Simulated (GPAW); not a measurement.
# Cr chain with a Pd atom bridging one bond: current against bias, fitted and tested on a withheld row

System: Cr chain with a Pd atom bridging one bond, 10 Cr and 1 Pd in the cell. Cell as run: a = 9.000, b = 9.000, c = 24.200 Å, angles 90.0, 90.0, 90.0°, 11 atoms. From the study “Ballistic transport through a Cr chain with a Pd atom bridging one bond, cheap and dear”.

Method: GPAW LCAO, PAW setups; Landauer transmission from Green's functions with principal layers (ASE), zero bias; GPAW LCAO, PAW setups; Landauer transmission from Green's functions with principal layers (ASE), zero bias (GPAW 26.7.0). Settings shared by all rows: DZP basis, PBE, grid spacing 0.18 Å, smearing width 0.1 eV, energies (-3, 3, 0.075) eV, broadening 0.0001 eV, 1×1×3 SCF mesh, 16 k-points along the leads, period 7.2 Å, temperature 77 K, collinear spin, starting moments 4 4 4 4 4 0 4 4 4 4 4 μB. The geometry was built from estimated bond lengths and not relaxed, so the numbers describe this model structure. The currents use the zero-bias T(E) throughout, which holds only while the bias is small against the distance to the nearest feature. One magnetic start was tried; another order may lie lower.

Current through one cell, from the zero-bias transmission. not self-consistent under bias; the bias window is split evenly.

Results; the value marked ? is withheld:

```csv
bias (V),current (μA)
0.1,7.7
0.2,15.5
0.5,?
1,86.9
1.5,137.2
2,195.9
```

**Question.** Fit the rows given and predict the current at bias = 0.5 V.

**Law.** With a transmission fixed at zero bias and a window split evenly, the current is odd in the bias: the first term is the conductance and the next ones follow the change of the transmission across the window. In symbols, I = c1 V + c3 V³ + c5 V⁵, with current in μA.

**Fit.** Least squares on 5 rows gives c1 = 81.701, c3 = 4.8819 and c5 = -0.20632.

```csv
bias (V),computed,fit,computed − fit
0.1,7.7,8.17,-0.47
0.2,15.5,16.38,-0.88
1,86.9,86.38,0.52
1.5,137.2,137.46,-0.26
2,195.9,195.85,0.05
```

In this fit the linear term is a conductance of 1.05 G₀ (G₀ = 77.48 μS).

**Prediction.** At bias = 0.5 V the law predicts 41.45 μA. The computed value is 39.3 μA, 2.15 below the prediction (5.2 % of it). The row lies between fitted rows, so this is an interpolation. The miss is 4.2 times the rms residual of the fit, 0.52.

Measured cost: 2 min on 1 thread of Arm Neoverse V2, shared host (GPAW, transmission, PBE, LCAO, spin-polarised, Cr10Pd, 11 atoms, k-mesh 1×1×3, basis dzp, transverse mesh 1×1).

[Logs are printed without paths, hosts, clocks, repeated set-up lines and the standing remarks that a program may print on its own settings, such as how far it seeks lower states.]

[Hosts, paths, dates, database ids (printed as entryN), source tags and the programs' standing remarks are cut or masked in the printed files.]
